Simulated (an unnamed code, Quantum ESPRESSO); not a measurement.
# SbAu (Pm-3m): faulty phonon inputs

Wanted: the program's answer to mistakes in the inputs for SbAu (Pm-3m).

Main program and level: Quantum ESPRESSO 7.5; DFT PBE, scalar-relativistic, plane waves, SPMS norm-conserving pseudopotentials.

The structure was built from a prototype and need not be the compound's stable phase.

### Step 1. The structure

It takes space group Pm-3m (No. 221, cubic). The conventional cell has a = 3.553 Å, b = 3.553 Å, c = 3.553 Å, α = 90.00°, β = 90.00°, γ = 90.00°. Au has 8 Sb at 3.08 Å nearest. Nearest to Sb lie 8 Au at 3.08 Å. Farther neighbours are not listed.

### Step 2. Self-consistent run for the response

Perturbation theory inherits every error of the wavefunctions, so the threshold is set near the limit of the arithmetic. Occupations are smeared.

File scf.in:

```
 &control
    calculation='scf',
    prefix='x',
    outdir='./tmp',
    pseudo_dir='./pseudo',
    tprnfor=.true.,
    tstress=.true.,
 /
 &system
    ibrav=0,
    nat=2,
    ntyp=2,
    ecutwfc=60.0,
    occupations='smearing',
    smearing='mv',
    degauss=0.02,
 /
 &electrons
    conv_thr=1.0d-12,
    mixing_beta=0.7,
    electron_maxstep=100,
 /
ATOMIC_SPECIES
 Au    196.9666  Au.upf
 Sb    121.7600  Sb.upf
CELL_PARAMETERS angstrom
     3.552616137    0.000000000    0.000000000
     0.000000000    3.552616137    0.000000000
     0.000000000    0.000000000    3.552616137
ATOMIC_POSITIONS crystal
 Au     0.000000000   0.000000000   0.000000000
 Sb     0.500000000   0.500000000   0.500000000
K_POINTS automatic
 10 10 10 0 0 0
```

Command:

```console
OMP_NUM_THREADS=1 mpirun -n 4 pw.x -nk 4 -in scf.in > scf.out
```

What it wrote:

```text
[banners, grids, parts of the stress and lines that vanish by symmetry left out]
Program PWSCF v.7.5
     Message from routine setup:
     using ibrav=0 with symmetry is DISCOURAGED, use correct ibrav instead
[...]
kinetic-energy cutoff     =      60.0000  Ry
     charge density cutoff     =     240.0000  Ry
     scf convergence threshold =      1.0E-12
[...]
Exchange-correlation= PBE
                           (   1   4   3   4   0   0   0)
[...]
48 Sym. Ops., with inversion, found
[...]
number of k points=    56  Marzari-Vanderbilt smearing, width (Ry)=  0.0200
[...]
End of self-consistent calculation
[...]
the Fermi energy is    15.8465 ev
!    total energy              =    -459.27142246 Ry
[...]
convergence has been achieved in  10 iterations
[...]
atom    1 type  1   force =     0.00000000    0.00000000    0.00000000
     atom    2 type  2   force =     0.00000000    0.00000000    0.00000000
     Total force =     0.000000     Total SCF correction =     0.000000
[...]
total   stress  (Ry/bohr**3)                   (kbar)     P=        0.10
[...]
XML data file, charge density, pseudopotentials, collected wavefunctions

   JOB DONE.
```

The job ended after 13 s (4 MPI ranks of Arm Neoverse V1, shared host; 53 s of CPU time).

Read from the output:

```yaml
volume_per_atom: 22.42 Å³
pressure: 0.01 GPa
gap_on_the_k_mesh: 0 eV
```

The cell stands at 0.01 GPa, close enough for phonons.

### Step 3. Linear response on the mesh

Linear response treats each wavevector in the unit cell, with no supercell; the 2×2×2 mesh fixes the range of the force constants to be had.

File ph.in:

```
phonons
 &inputph
    prefix='x',
    outdir='./tmp',
    fildyn='x.dyn',
    tr2_ph=1.0d-18,
    alpha_mix(1)=0.4,
    nmix_ph=8,
    ldisp=.true.,
    nq1=2,
    nq2=2,
    nq3=2,
 /
```

Command:

```console
OMP_NUM_THREADS=1 mpirun -n 4 ph.x -nk 4 -in ph.in > ph.out
```

What it wrote:

```text
[banners, grids, parts of the stress and lines that vanish by symmetry left out]
[banner, memory and clock lines left out]
Program PHONON v.7.5

     ./tmp/x.save/

     IMPORTANT: XC functional enforced from input :
     Exchange-correlation= PBE
                           (   1   4   3   4   0   0   0)
     Any further DFT definition will be discarded
     Please, verify this is what you really want

     G-vector sticks info

     Reading collected, re-writing distributed wavefunctions in ./tmp/

     Dynamical matrices for ( 2, 2, 2)  uniform grid of q-points
     (   4 q-points):
       N         xq(1)         xq(2)         xq(3)
       1   0.000000000   0.000000000   0.000000000
       2   0.000000000   0.000000000  -0.500000000
       3   0.000000000  -0.500000000  -0.500000000
       4  -0.500000000  -0.500000000  -0.500000000

     Number and degeneracy of irreps per q-point
       N         xq(1)         xq(2)         xq(3)   N irreps
       1   0.000000000   0.000000000   0.000000000       2
        3   3
       2   0.000000000   0.000000000  -0.500000000       4
        1   2   1   2
       3   0.000000000  -0.500000000  -0.500000000       4
        1   1   2   2
       4  -0.500000000  -0.500000000  -0.500000000       2
        3   3

     Calculation of q =    0.0000000   0.0000000   0.0000000

     phonons

     bravais-lattice index     =            0
     lattice parameter (alat)  =       6.7135  a.u.
     unit-cell volume          =     302.5809 (a.u.)^3
     number of atoms/cell      =            2
     number of atomic types    =            2
     kinetic-energy cut-off    =      60.0000  Ry
     charge density cut-off    =     240.0000  Ry
     convergence threshold     =      1.0E-18
     beta                      =       0.4000
     number of iterations used =            8
     Exchange-correlation= PBE
                           (   1   4   3   4   0   0   0)

     celldm(1)=    6.71347  celldm(2)=    0.00000  celldm(3)=    0.00000
     celldm(4)=    0.00000  celldm(5)=    0.00000  celldm(6)=    0.00000

     crystal axes: (cart. coord. in units of alat)
               a(1) = (  1.0000  0.0000  0.0000 )
               a(2) = (  0.0000  1.0000  0.0000 )
               a(3) = (  0.0000  0.0000  1.0000 )

     reciprocal axes: (cart. coord. in units 2 pi/alat)
               b(1) = (  1.0000  0.0000  0.0000 )
               b(2) = (  0.0000  1.0000  0.0000 )
               b(3) = (  0.0000  0.0000  1.0000 )

     Atoms inside the unit cell:

     Cartesian axes

     site n.  atom      mass           positions (alat units)
        1  Au    196.9666   tau(    1) = (    0.00000    0.00000    0.00000  )
        2  Sb    121.7600   tau(    2) = (    0.50000    0.50000    0.50000  )

     Computing dynamical matrix for
                    q = (   0.0000000   0.0000000   0.0000000 )

     49 Sym.Ops. (with q -> -q+G )

     G cutoff =  273.9970  (  18949 G-vectors)     FFT grid: ( 36, 36, 36)

     number of k points=    56  Marzari-Vanderbilt smearing, width (Ry)=  0.0200

     PseudoPot. # 1 for Au read from file:
     ./pseudo/Au.upf
     Pseudo is Norm-conserving + core correction, Zval = 19.0
     Using radial grid of 1358 points,  7 beta functions with:
                l(1) =   0
                l(2) =   0
                l(3) =   1
                l(4) =   1
                l(5) =   2
                l(6) =   2
                l(7) =   3

     PseudoPot. # 2 for Sb read from file:
     ./pseudo/Sb.upf
     Pseudo is Norm-conserving + core correction, Zval = 15.0
     Using radial grid of 1434 points,  8 beta functions with:
                l(1) =   0
                l(2) =   0
                l(3) =   1
                l(4) =   1
                l(5) =   2
                l(6) =   2
                l(7) =   3
                l(8) =   3

     Mode symmetry, O_h (m-3m)  point group:

     Atomic displacements:
     There are    2 irreducible representations

     Representation     1      3 modes -  To be done

     Representation     2      3 modes -  To be done

     Alpha used in Ewald sum =   2.2000

     Representation #   1 modes #   1   2   3

     Self-consistent Calculation
      iter #   1   av.it.:   7.6
      thresh= 1.000E-02 alpha_mix =  0.400 |ddv_scf|^2 =  6.774E-06
      iter #   2   av.it.:  12.0
      thresh= 2.603E-04 alpha_mix =  0.400 |ddv_scf|^2 =  6.661E-08
      iter #   3   av.it.:  12.4
      thresh= 2.581E-05 alpha_mix =  0.400 |ddv_scf|^2 =  8.232E-09
      iter #   4   av.it.:  12.5
      thresh= 9.073E-06 alpha_mix =  0.400 |ddv_scf|^2 =  6.846E-10
      iter #   5   av.it.:  12.7
      thresh= 2.616E-06 alpha_mix =  0.400 |ddv_scf|^2 =  4.724E-11
      iter #   6   av.it.:  12.4
      thresh= 6.873E-07 alpha_mix =  0.400 |ddv_scf|^2 =  6.284E-13
      iter #   7   av.it.:  12.3
      thresh= 7.927E-08 alpha_mix =  0.400 |ddv_scf|^2 =  9.803E-14
      iter #   8   av.it.:  12.8
      thresh= 3.131E-08 alpha_mix =  0.400 |ddv_scf|^2 =  1.693E-15
      iter #   9   av.it.:  13.1
      thresh= 4.115E-09 alpha_mix =  0.400 |ddv_scf|^2 =  1.259E-17
      iter #  10   av.it.:  11.8
      thresh= 3.548E-10 alpha_mix =  0.400 |ddv_scf|^2 =  2.765E-18
      iter #  11   av.it.:  12.7
      thresh= 1.663E-10 alpha_mix =  0.400 |ddv_scf|^2 =  1.660E-20

     End of self-consistent calculation

     Convergence has been achieved

     Representation #   2 modes #   4   5   6

     Self-consistent Calculation
      iter #   1   av.it.:   8.1
      thresh= 1.000E-02 alpha_mix =  0.400 |ddv_scf|^2 =  1.246E-05
      iter #   2   av.it.:  12.1
      thresh= 3.530E-04 alpha_mix =  0.400 |ddv_scf|^2 =  1.558E-07
      iter #   3   av.it.:  12.6
      thresh= 3.947E-05 alpha_mix =  0.400 |ddv_scf|^2 =  6.688E-09
[...]
End of self-consistent calculation

     Convergence has been achieved

     Number of q in the star =    1
     List of q in the star:
          1   0.000000000   0.000000000   0.000000000

     Diagonalizing the dynamical matrix

     q = (    0.000000000   0.000000000   0.000000000 )

 **************************************************************************
     freq (    1) =      -0.004678 [THz] =      -0.156027 [cm-1]
     freq (    2) =      -0.004678 [THz] =      -0.156027 [cm-1]
     freq (    3) =      -0.004678 [THz] =      -0.156027 [cm-1]
     freq (    4) =       1.633531 [THz] =      54.488718 [cm-1]
     freq (    5) =       1.633531 [THz] =      54.488718 [cm-1]
     freq (    6) =       1.633531 [THz] =      54.488718 [cm-1]
 **************************************************************************

     Mode symmetry, O_h (m-3m)  point group:

     freq (   1-   3) =         -0.2  [cm-1]   --> T_1u G_15  G_4- I
     freq (   4-   6) =         54.5  [cm-1]   --> T_1u G_15  G_4- I

     Calculation of q =    0.0000000   0.0000000  -0.5000000
     [... set-up and bands at k+q left out ...]

     Mode symmetry, D_4h(4/mmm) point group:

     Atomic displacements:
     There are    4 irreducible representations

     Representation     1      1 modes -  To be done

     Representation     2      2 modes -  To be done

     Representation     3      1 modes -  To be done

     Representation     4      2 modes -  To be done

     Message from routine init_vloc:
     Interpolation table for Vloc re-allocated

     Alpha used in Ewald sum =   2.2000

     Representation #   1 mode #   1

     Self-consistent Calculation

[...]
End of self-consistent calculation

     Convergence has been achieved

     Representation #   2 modes #   2   3

     Self-consistent Calculation

[...]
End of self-consistent calculation

     Convergence has been achieved

     Representation #   3 mode #   4

     Self-consistent Calculation

[...]
End of self-consistent calculation

     Convergence has been achieved

     Representation #   4 modes #   5   6

     Self-consistent Calculation

[...]
End of self-consistent calculation

     Convergence has been achieved

     Number of q in the star =    3
     List of q in the star:
          1   0.000000000   0.000000000  -0.500000000
          2   0.000000000  -0.500000000   0.000000000
          3  -0.500000000   0.000000000   0.000000000

     Diagonalizing the dynamical matrix

     q = (    0.000000000   0.000000000  -0.500000000 )

 **************************************************************************
     freq (    1) =      -1.034567 [THz] =     -34.509433 [cm-1]
     freq (    2) =      -1.034567 [THz] =     -34.509433 [cm-1]
     freq (    3) =       1.400181 [THz] =      46.705010 [cm-1]
     freq (    4) =       1.400181 [THz] =      46.705010 [cm-1]
     freq (    5) =       1.777433 [THz] =      59.288794 [cm-1]
     freq (    6) =       3.227207 [THz] =     107.648030 [cm-1]
 **************************************************************************

     Mode symmetry, D_4h(4/mmm) point group:

     freq (   1-   2) =        -34.5  [cm-1]   --> E_g  X_5  M_5
     freq (   3-   4) =         46.7  [cm-1]   --> E_u  X_5' M_5'
     freq (   5-   5) =         59.3  [cm-1]   --> A_2u X_4' M_4'
     freq (   6-   6) =        107.6  [cm-1]   --> A_1g X_1  M_1

     Calculation of q =    0.0000000  -0.5000000  -0.5000000
     [... set-up and bands at k+q left out ...]

     Mode symmetry, D_4h(4/mmm) point group:

     Atomic displacements:
     There are    4 irreducible representations

     Representation     1      1 modes -  To be done

     Representation     2      1 modes -  To be done

     Representation     3      2 modes -  To be done

     Representation     4      2 modes -  To be done

     Alpha used in Ewald sum =   2.2000

     Representation #   1 mode #   1

     Self-consistent Calculation

[...]
End of self-consistent calculation

     Convergence has been achieved

     Representation #   2 mode #   2

     Self-consistent Calculation

[...]
End of self-consistent calculation

     Convergence has been achieved

     Representation #   3 modes #   3   4

     Self-consistent Calculation

[...]
End of self-consistent calculation

     Convergence has been achieved

     Representation #   4 modes #   5   6

     Self-consistent Calculation

[...]
End of self-consistent calculation

     Convergence has been achieved

     Number of q in the star =    3
     List of q in the star:
          1   0.000000000  -0.500000000  -0.500000000
          2  -0.500000000  -0.500000000   0.000000000
          3  -0.500000000   0.000000000  -0.500000000

     Diagonalizing the dynamical matrix

     q = (    0.000000000  -0.500000000  -0.500000000 )

 **************************************************************************
     freq (    1) =      -0.503732 [THz] =     -16.802682 [cm-1]
     freq (    2) =      -0.276942 [THz] =      -9.237789 [cm-1]
     freq (    3) =       0.545790 [THz] =      18.205589 [cm-1]
     freq (    4) =       0.545790 [THz] =      18.205589 [cm-1]
     freq (    5) =       2.714510 [THz] =      90.546304 [cm-1]
     freq (    6) =       2.714510 [THz] =      90.546304 [cm-1]
 **************************************************************************

     Mode symmetry, D_4h(4/mmm) point group:

     freq (   1-   1) =        -16.8  [cm-1]   --> B_1u X_2' M_2'
     freq (   2-   2) =         -9.2  [cm-1]   --> A_2u X_4' M_4'
     freq (   3-   4) =         18.2  [cm-1]   --> E_u  X_5' M_5'
     freq (   5-   6) =         90.5  [cm-1]   --> E_u  X_5' M_5'

     Calculation of q =   -0.5000000  -0.5000000  -0.5000000
     [... set-up and bands at k+q left out ...]

     Mode symmetry, O_h (m-3m)  point group:

     Atomic displacements:
     There are    2 irreducible representations

     Representation     1      3 modes -  To be done

     Representation     2      3 modes -  To be done

     Alpha used in Ewald sum =   2.2000

     Representation #   1 modes #   1   2   3

     Self-consistent Calculation

[...]
End of self-consistent calculation

     Convergence has been achieved

     Representation #   2 modes #   4   5   6

     Self-consistent Calculation

[...]
iter #   4   av.it.:  12.7
      thresh= 1.474E-05 alpha_mix =  0.400 |ddv_scf|^2 =  1.525E-10

      iter #   5   av.it.:  13.0
      thresh= 1.235E-06 alpha_mix =  0.400 |ddv_scf|^2 =  5.951E-12

      iter #   6   av.it.:  12.9
      thresh= 2.439E-07 alpha_mix =  0.400 |ddv_scf|^2 =  4.608E-13

      iter #   7   av.it.:  13.0
      thresh= 6.789E-08 alpha_mix =  0.400 |ddv_scf|^2 =  4.228E-15

      iter #   8   av.it.:  12.9
      thresh= 6.502E-09 alpha_mix =  0.400 |ddv_scf|^2 =  2.227E-16

      iter #   9   av.it.:  13.0
      thresh= 1.492E-09 alpha_mix =  0.400 |ddv_scf|^2 =  1.092E-17

      iter #  10   av.it.:  13.1
      thresh= 3.304E-10 alpha_mix =  0.400 |ddv_scf|^2 =  5.151E-20

     End of self-consistent calculation

     Convergence has been achieved

     Number of q in the star =    1
     List of q in the star:
          1  -0.500000000  -0.500000000  -0.500000000

     Diagonalizing the dynamical matrix

     q = (   -0.500000000  -0.500000000  -0.500000000 )

 **************************************************************************
     freq (    1) =      -0.662379 [THz] =     -22.094600 [cm-1]
     freq (    2) =      -0.662379 [THz] =     -22.094600 [cm-1]
     freq (    3) =      -0.662379 [THz] =     -22.094600 [cm-1]
     freq (    4) =       1.836635 [THz] =      61.263565 [cm-1]
     freq (    5) =       1.836635 [THz] =      61.263565 [cm-1]
     freq (    6) =       1.836635 [THz] =      61.263565 [cm-1]
 **************************************************************************

     Mode symmetry, O_h (m-3m)  point group:

     freq (   1-   3) =        -22.1  [cm-1]   --> T_2g G_25' G_5+
     freq (   4-   6) =         61.3  [cm-1]   --> T_1u G_15  G_4-


[key lines of the parts left out:]
the Fermi energy is    15.8465 ev
```

Elapsed: 25 min, on 4 MPI ranks; 1.7 h of CPU time.

Numbers from this step:

```
largest acoustic frequency at the zone centre before the sum rule  : -0.16 cm⁻¹
highest optical zone-centre mode (no LO-TO term)                   : 54.49 cm⁻¹
lowest optical zone-centre mode                                    : 54.49 cm⁻¹
lowest mode on the q mesh (acoustic ones at the zone centre apart) : -34.51 cm⁻¹
```

(Continued in part 2 of 2.)

[Host names and launcher messages were left out of these logs when they were recorded.]

[Logs are printed without paths, hosts, clocks, repeated set-up lines and the standing remarks that a program may print on its own settings, such as how far it seeks lower states.]

[Hosts, paths, dates, database ids (printed as entryN), source tags and the programs' standing remarks are cut or masked in the printed files.]
